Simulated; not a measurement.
# Alpha-Ga2S3 ferroelectric layer bilayer (AB) in a perpendicular field, part 2 of 3

Wanted: the out-of-plane response of the alpha-Ga2S3 ferroelectric layer bilayer (AB). A positive field points along +c.

Plane-wave DFT, PBE-D3(BJ), built-in PAW.

So far. Step 2 (Relaxing the slab): The lattice constant a goes from 3.650 to 3.604 Å.

**3. Single point, field 0, start network**

A sawtooth potential applies the field, turning back in the middle of the vacuum. With the dipole correction the typed value is the field outside the slab. The induced dipole is small, so the SCF threshold is tight.

The cell differs from the one that the last finished run ended in (c 61.809 → 32.954 Å).

Contents of input.yaml:

```yaml
crystal:
  lattice:
    - [3.6043775494, 0.0, 0.0]
    - [-1.8021887747, 3.1214825226, 0.0]
    - [0.0, 0.0, 32.9544235331]
  atoms:
    - { symbol: S, position: [0.0, 0.0, 0.2731044587] }
    - { symbol: Ga, position: [0.3333333333, 0.6666666667, 0.3052919813] }
    - { symbol: S, position: [0.3333333333, 0.6666666667, 0.3721382151] }
    - { symbol: Ga, position: [0.6666666667, 0.3333333333, 0.4186362369] }
    - { symbol: S, position: [0.0, 0.0, 0.4533246556] }
    - { symbol: S, position: [0.6666666667, 0.3333333333, 0.5467146528] }
    - { symbol: Ga, position: [0.0, 0.0, 0.5787199158] }
    - { symbol: S, position: [0.0, 0.0, 0.6455531614] }
    - { symbol: Ga, position: [0.3333333333, 0.6666666667, 0.6920876169] }
    - { symbol: S, position: [0.6666666667, 0.3333333333, 0.7268955413] }
kpoints:
  mp_grid: { grid: [18, 18, 1] }
  band_path:
    path: [[0, 0, 0], [0.5, 0, 0], [0.33333333, 0.33333333, 0], [0, 0, 0]]
    npoints: 16
hamiltonian:
  xc: pbe
  dispersion: d3bj
scf:
  occupations: { method: fermi_dirac, width: 0.02585 }
  convergence: { dr2_threshold: 1.0e-10 }
efield:
  axis: 3
  dipole_correction: true
  ramp_position: 0.97
  ramp_width: 0.06
  amplitude: 0
output:
  dos: { projected: true, e_range: [-6, 5] }
  write_potential: true
  write_density: true
  volumetric_format: npy
  elf: true
```

The run is started by

```
$ dft run input.yaml --threads 4 --pin off --max-ram 8192MiB --backend cpu --events-out ev --progress --plain --runs-dir out
```

Numbers of over 12 decimals in the logs are rounded to 6 here.

Output:

```text
[...]
Crystal: 10 atoms, lattice volume = 370.770 Å³
Basis set: ecut = 420 eV, 7155 PW (Γ)
Bands: 54, of which v1, the nominal top of the filled ones, is band 44 counted from 1 (43 counted from 0)
Symmetry: 6 space group operations
[...]
k-points: 37 of 324 (time reversal used)
[...]
SCF iter   1: F=—  HF=-20553.126372 eV  |F-HF|=—  |Δ(HF+E_count)|=         —  Δρ=1.54e-3  dr2=2.12e-1  ethr=1.77e-3  p=-0.054 e·Å  D=-2.64e-2 V/Å  ΔV_dip=0.87 eV  dr2_dipole=1.71e-1  V_vac-E_F(+/−)=5.72/4.86 eV  ⟨swp⟩=8.8  Hψ=9110  notcnv=0  defer=8
efield: sawtooth ramp at fractional position 0.9700 (set: `efield.ramp_position`, or a place that a band, a saddle search or an elastic batch's reference lends), width 0.0600; the density the first Hamiltonian is built on has a dipole p = -0.054 e·Å; the dipole correction subtracts the counter field D = -2.64e-2 V/Å, which shifts the + side's vacuum level by +0.87 eV against the − side's; the planar-averaged density in the ramp window peaks in size at 7.9e-6 e/Å³
[...]
SCF iter   2: F=—  HF=-20553.107732 eV  |F-HF|=—  |Δ(HF+E_count)|=   1.86e-2  Δρ=2.79e-3  dr2=2.19e-1  ethr=2.41e-4  p=-0.215 e·Å  D=-1.05e-1 V/Å  ΔV_dip=3.46 eV  dr2_dipole=1.19e-1  V_vac-E_F(+/−)=6.86/3.40 eV  ⟨swp⟩=3.4  Hψ=3114  notcnv=0  defer=176
[...]
SCF iter  13: F=-20553.077855 eV  HF=-20553.077855 eV  |F-HF|=9.46e-11  |Δ(HF+E_count)|=  1.27e-10  Δρ=8.47e-8  dr2=3.26e-11  ethr=1.00e-12  p=-0.178 e·Å  D=-8.69e-2 V/Å  ΔV_dip=2.86 eV  dr2_dipole=3.16e-12  V_vac-E_F(+/−)=6.59/3.73 eV  ⟨swp⟩=17.3  Hψ=8143  notcnv=0
SCF 1 converged in 13 iterations: F = -20553.077855 eV  dr2 = 3.26e-11
[...]
NSCF: frozen V_eff on 49 k-points
efield: sawtooth ramp at fractional position 0.9700 (kept from the solve that this one continues, or follows in the run), width 0.0600; the density the first Hamiltonian is built on has a dipole p = -0.178 e·Å; the dipole correction subtracts the counter field D = -8.69e-2 V/Å, which shifts the + side's vacuum level by +2.86 eV against the − side's; the planar-averaged density in the ramp window peaks in size at 1.9e-6 e/Å³
[...]
SCF converged after 13 iterations
Free energy (F): -20553.077855 eV
[...]
Internal energy: -20553.077846 eV  (E = F + TS)
E sigma→0 (E₀):  -20553.077851 eV
Entropy (-TS):   -0.000009 eV (-0.001 meV/atom)
Fermi energy:    1.548232 eV
Dipole field:    D = -0.086906 V/Å  (p = -0.178070 e·Å, saw-weighted, corrected)
Work function:   Φ+ = 6.5907 eV   Φ− = 3.7268 eV
Levels:          The Fermi level and band energies are counted from a zero that moves with the ramp; work functions are not
[...]
--- Band table (eV; the first three rows and the last of 37) ---
  k-point 0: bands = [... 40 lower, 1.0259, 1.0259, 1.1378, 1.1378, 1.7257, 2.9317, 3.3871, 4.3773, ... 6 higher]
  k-point 1: bands = [... 40 lower, 0.7083, 0.8529, 1.0874, 1.2445, 1.9156, 3.1195, 3.5334, 4.5312, ... 6 higher]
  k-point 2: bands = [... 40 lower, 0.3783, 0.5893, 0.8152, 1.3214, 2.3079, 3.4459, 3.8133, 4.3959, ... 6 higher]
  k-point 36: bands = [... 40 lower, -1.1544, -0.6831, -0.4255, 0.9231, 2.4761, 3.2007, 3.8570, 4.6384, ... 6 higher]
```

The job ended after 69 s (4 threads of Intel Xeon at 2.50GHz (Skylake/Cascade Lake), shared host; peak memory 1.4 GiB; 4.4 min of CPU time).

Numbers from this step:

```
dipole along the normal            : -0.1781 e·Å
gap along the path                 : 0.3892 eV
smallest direct gap along the path : 0.5879 eV
step between the vacuum levels     : 2.864 eV
ionisation energy, upper face      : 6.802 eV
electron affinity, upper face      : 6.413 eV
ionisation energy, lower face      : 3.938 eV
gap, the smaller of path and mesh  : 0.3892 eV
```

Running mean over a fixed 2.8 Å (it still follows the layers) of the planar mean; the ramp of the sawtooth is left out. The electron's electrostatic potential energy less the Fermi level by z:

```
z (Å)  electron's electrostatic potential energy less the Fermi level (eV)
    4                                                                 3.73
    5                                                                 3.73
    6                                                                 3.69
    7                                                                 2.99
    8                                                                -1.03
    9                                                                -5.19
   10                                                                -5.83
   11                                                                -3.96
   12                                                                -3.14
   13                                                                -5.15
   14                                                                -5.83
   15                                                                -3.45
   16                                                                0.111
   17                                                               -0.151
   18                                                                -3.80
   19                                                                -4.48
   20                                                                -2.59
   21                                                                -1.74
   22                                                                -3.70
   23                                                                -4.40
   24                                                                -2.03
   25                                                                 2.19
   26                                                                 5.95
   27                                                                 6.56
   28                                                                 6.59
   29                                                                 6.59
```

The density of states has structure finer than the step of the table below, so its rows give means over 0.2 eV, whole bins alone (the curve runs from -6 to 2.16 eV). Peaks (eV: height): -5.78: 9.57, -4.37: 13.7, -3.68: 9.87, -2.64: 11.5, -2.09: 15.5, -1.09: 19.2, -0.68: 12.4.

The density of states by energy, zero at the Fermi level of the run, which the smearing sets inside the gap; means over each step:

```
energy (eV)  density of states (states/eV a cell)
       -5.8                                  6.29
       -5.6                                  3.79
       -5.4                                  3.30
       -5.2                                  5.32
       -5.0                                  4.13
       -4.8                                  3.34
       -4.6                                  3.46
       -4.4                                  9.07
       -4.2                                  6.69
       -4.0                                  6.77
       -3.8                                  7.38
       -3.6                                  6.89
       -3.4                                  5.35
       -3.2                                  4.56
       -3.0                                  5.94
       -2.8                                  5.88
       -2.6                                  6.88
       -2.4                                  5.94
       -2.2                                  6.29
       -2.0                                  7.81
       -1.8                                  5.45
       -1.6                                  2.82
       -1.4                                  2.48
       -1.2                                  4.16
       -1.0                                  4.57
       -0.8                                  2.60
       -0.6                                  5.23
       -0.4                                  2.96
       -0.2                                 0.680
        0.0                                     0
        0.2                                 0.367
        0.4                                  1.11
        0.6                                  1.44
        0.8                                  2.29
        1.0                                  4.06
        1.2                                  3.28
        1.4                                  1.80
        1.6                                  3.23
        1.8                                  3.19
        2.0                                  3.34
```

Projected DOS per atom over height of the atomic layer and energy from the Fermi level. Layers: S Ga S Ga S S Ga S Ga S from below.

Ten even steps from '_' (0.00 states/eV) to '@' (2.23 states/eV), each cell a mean:
```
..::..........__..__
::--....____________
::--..::..__________
::--..--..__________
....__..____________
____________________
______________::__::
______________@@__@@
______________--__@@
__________..__--__++
____==__==..__--..--
____##__@@--__--..--
____--__##++__==..--
..__--__++**..--..::
..__--..--**....__..
==__==..--++..--..::
**__==..--++::::....
##..::..::++::**::::
++....__..::..______
++..==::--..________
++::::....__________
==::++::::______....
```
Columns: height of the atomic layer (Å) from 9 to 24.0 (not evenly spaced); rows upwards: energy from the Fermi level (eV) from -5.96 to 2.14.

Electronic bands along the path, in eV, zero at the Fermi level of the run, which the smearing sets inside the gap:

| point | band 41 | band 42 | band 43 | band 44 | band 45 | band 46 | band 47 | band 48 |
| --- | --- | --- | --- | --- | --- | --- | --- | --- |
| Γ | -0.52 | -0.52 | -0.41 | -0.41 | 0.18 | 1.38 | 1.84 | 2.83 |
| halfway | -1.70 | -1.66 | -1.08 | -0.28 | 0.91 | 1.54 | 2.30 | 2.48 |
| M | -2.30 | -1.91 | -1.05 | -0.49 | 0.20 | 0.59 | 1.55 | 1.77 |
| halfway | -2.59 | -2.10 | -1.54 | -0.67 | 0.86 | 1.32 | 2.27 | 2.49 |
| K | -2.70 | -2.23 | -1.97 | -0.63 | 0.93 | 1.65 | 2.31 | 3.09 |
| halfway | -2.05 | -1.35 | -1.08 | -0.78 | 1.35 | 1.94 | 2.76 | 2.82 |
| Γ | -0.52 | -0.52 | -0.41 | -0.41 | 0.18 | 1.38 | 1.84 | 2.83 |

ELF in the ca plane at fractional y = 0.000, with atoms of S and Ga within 0.2 Å of it. It is the smooth field of the valence electrons, not physical close to the nuclei.

Ten even steps from '0' (0.00) to '9' (0.93), each cell a mean:
```
00000000000000247999526862000000026852699500
00000000000000125799888752001221125888997300
00000000000000002467777532124665223577763002
00000000000000000012233222246887422233210015
00000000000000000000122222357898422221100026
00000000000000000134555322236786322355431014
00000000000000014678888642113443114788885101
00000000000000136899768852000110026886898400
00000000000000247999305862000000026740599600
```
Columns run along c (16.0 Å, from fractional 0.05 to 0.53 of the cell), rows up along a (3.6 Å). Atoms in or near the plane, at fractional coordinates: S at (0.27, 0.00), S at (0.45, 0.00).

Electrostatic potential energy in the ca plane at fractional y = 0.000, with atoms of S and Ga within 0.2 Å of it. With pseudopotentials it is smooth inside the atoms' cores, unlike the true potential.

Ten even steps from '0' (-35 eV) to '9' (7 eV), each cell a mean:
```
99999999999999999972000589999999998400038999
99999999999999999986324789999999998742379999
99999999999999999998878888999999888888899999
99999999999999999999988778899888877889999999
99999999999999999999988777898888877789999999
99999999999999999999888778899888888888999999
99999999999999999998657888999999988866689999
99999999999999999984002689999999998510158999
99999999999999999971110489999999998302038999
```
Columns run along c (16.0 Å, from fractional 0.05 to 0.53 of the cell; values clipped at the 3rd and 97th percentile), rows up along a (3.6 Å). Atoms in or near the plane, at fractional coordinates: S at (0.27, 0.00), S at (0.45, 0.00).

Valence density in the ca plane at fractional y = 0.000, with atoms of S and Ga within 0.2 Å of it. It is the smooth field of the valence electrons, not physical close to the nuclei.

Values in units of 1e-1 e/Å³, 5 rows by 16 columns, each cell a mean:
```
0.0 0.0 0.0 0.0 0.0 0.1 2.5 9.0 6.6 0.7 0.5 0.7 3.4 9.1 5.8 0.5
0.0 0.0 0.0 0.0 0.0 0.0 0.6 3.1 3.0 1.1 1.9 2.4 2.3 3.6 1.3 0.5
0.0 0.0 0.0 0.0 0.0 0.0 0.2 1.1 2.2 1.5 3.0 3.8 2.4 1.5 0.4 0.6
0.0 0.0 0.0 0.0 0.0 0.0 0.9 5.0 3.8 1.0 1.4 1.7 2.4 5.5 2.2 0.5
0.0 0.0 0.0 0.0 0.0 0.1 3.0 8.4 7.0 0.7 0.4 0.5 3.8 8.1 6.8 0.5
```
Columns run along c (16.0 Å, from fractional 0.05 to 0.53 of the cell), rows up along a (3.6 Å). Atoms in or near the plane, at fractional coordinates: S at (0.27, 0.00), S at (0.45, 0.00).

The gap is 0.39 eV, with the valence edge 6.80 eV and the conduction edge 6.41 eV under the upper vacuum level.

**4. Atoms held, field 0.1 V/Å**

Edit input.yaml of step 3 so:

```diff
@@ -30,7 +30,6 @@
   dipole_correction: true
-  ramp_position: 0.97
-  ramp_width: 0.06
-  amplitude: 0
+  ramp_position: 0.9621
+  ramp_width: 0.0759
+  amplitude: 0.1
 output:
-  dos: { projected: true, e_range: [-6, 5] }
   write_potential: true
@@ -38,2 +37 @@
   volumetric_format: npy
-  elf: true
```

Output:

```text
[...]
Crystal: 10 atoms, lattice volume = 370.770 Å³
Basis set: ecut = 420 eV, 7155 PW (Γ)
Bands: 54, of which v1, the nominal top of the filled ones, is band 44 counted from 1 (43 counted from 0)
Symmetry: 6 space group operations
[...]
k-points: 37 of 324 (time reversal used)
[...]
k-point 0: bands = [... 40 lower, 1.1039, 1.1039, 1.2207, 1.2207, 1.6403, 2.9121, 3.4003, 4.3140, ... 6 higher]
  k-point 1: bands = [... 40 lower, 0.7916, 0.9329, 1.1668, 1.3252, 1.8291, 3.0939, 3.5524, 4.4015, ... 6 higher]
  k-point 2: bands = [... 40 lower, 0.4547, 0.6700, 0.8951, 1.4014, 2.2210, 3.3996, 3.8525, 4.2739, ... 6 higher]
  k-point 36: bands = [... 40 lower, -1.1012, -0.6732, -0.4070, 1.0098, 2.4081, 3.1199, 3.9227, 4.6030, ... 6 higher]
[key lines of the parts left out:]
SCF converged after 18 iterations
Free energy (F): -20553.064753 eV
Fermi energy:    1.550799 eV
Dipole field:    D = -0.040847 V/Å  (p = -0.083695 e·Å, saw-weighted, corrected)
```

Wall time 78 s (4 threads); peak memory 1.2 GiB; 5 min of CPU time.

The dipole is -0.0837 e·Å, 0.0944 e·Å from its value without field, and the gap 0.224 eV.

**5. Single point, field -0.1 V/Å**

Edit input.yaml of step 4 so:

```diff
@@ -32,3 +32,3 @@
   ramp_width: 0.0759
-  amplitude: 0.1
+  amplitude: -0.1
 output:
```

Output:

```text
[...]
Crystal: 10 atoms, lattice volume = 370.770 Å³
Basis set: ecut = 420 eV, 7155 PW (Γ)
Bands: 54, of which v1, the nominal top of the filled ones, is band 44 counted from 1 (43 counted from 0)
Symmetry: 6 space group operations
[...]
k-points: 37 of 324 (time reversal used)
[...]
k-point 0: bands = [... 40 lower, 0.9396, 0.9396, 1.0498, 1.0498, 1.8152, 2.9393, 3.3852, 4.3324, ... 6 higher]
  k-point 1: bands = [... 40 lower, 0.6179, 0.7656, 1.0017, 1.1575, 2.0060, 3.1323, 3.5261, 4.4949, ... 6 higher]
  k-point 2: bands = [... 40 lower, 0.2983, 0.5016, 0.7288, 1.2350, 2.3987, 3.4853, 3.7795, 4.5058, ... 6 higher]
  k-point 36: bands = [... 40 lower, -1.2115, -0.7278, -0.4123, 0.8300, 2.5477, 3.2843, 3.7866, 4.5817, ... 6 higher]
[key lines of the parts left out:]
SCF converged after 18 iterations
Free energy (F): -20553.100344 eV
Fermi energy:    1.542396 eV
Dipole field:    D = -0.132576 V/Å  (p = -0.271650 e·Å, saw-weighted, corrected)
```

It took 80 s on 4 threads; peak memory 1.2 GiB; 5.1 min of CPU time.

The dipole is -0.272 e·Å, -0.0936 e·Å from its value without field, and the gap 0.565 eV.

**6. Atoms held, field 0.2 V/Å**

Edit input.yaml of step 5 so:

```diff
@@ -32,3 +32,3 @@
   ramp_width: 0.0759
-  amplitude: -0.1
+  amplitude: 0.2
 output:
```

Output:

```text
[...]
Crystal: 10 atoms, lattice volume = 370.770 Å³
Basis set: ecut = 420 eV, 7155 PW (Γ)
Bands: 54, of which v1, the nominal top of the filled ones, is band 44 counted from 1 (43 counted from 0)
Symmetry: 6 space group operations
[...]
k-points: 37 of 324 (time reversal used)
[...]
k-point 0: bands = [... 40 lower, 1.1533, 1.1533, 1.2767, 1.2767, 1.5787, 2.8931, 3.4142, 4.1161, ... 6 higher]
  k-point 1: bands = [... 40 lower, 0.8465, 0.9850, 1.2191, 1.3785, 1.7668, 3.0711, 3.5700, 4.1516, ... 6 higher]
  k-point 2: bands = [... 40 lower, 0.5082, 0.7227, 0.9481, 1.4539, 2.1583, 3.3655, 3.8805, 4.1329, ... 6 higher]
  k-point 36: bands = [... 40 lower, -1.0658, -0.6830, -0.3781, 1.0694, 2.3611, 3.0622, 3.9662, 4.5489, ... 6 higher]
[key lines of the parts left out:]
SCF converged after 20 iterations
Free energy (F): -20553.061237 eV
Fermi energy:    1.551062 eV
Dipole field:    D = 0.006907 V/Å  (p = 0.014153 e·Å, saw-weighted, corrected)
```

It took 84 s on 4 threads; peak memory 1.2 GiB; 5.3 min of CPU time.

The dipole is 0.0142 e·Å, 0.192 e·Å from its value without field, and the gap 0.110 eV.

(Part 2 of 3 ends here.)

[Logs are printed without paths, hosts, clocks, repeated set-up lines and the standing remarks that a program may print on its own settings, such as how far it seeks lower states.]

[Hosts, paths, dates, database ids (printed as entryN), source tags and the programs' standing remarks are cut or masked in the printed files.]

[Maps of the electrostatic potential energy from the program leave out the sawtooth potential of an applied field or a dipole correction, so their vacuum need not be flat; planar profiles and work functions include it.]

[The density of states shown here was stored with 400 of the rows of the run's finer table, so its peaks can read low, often by over a quarter, or be missed, and its means over a window can be off by a tenth or more.]
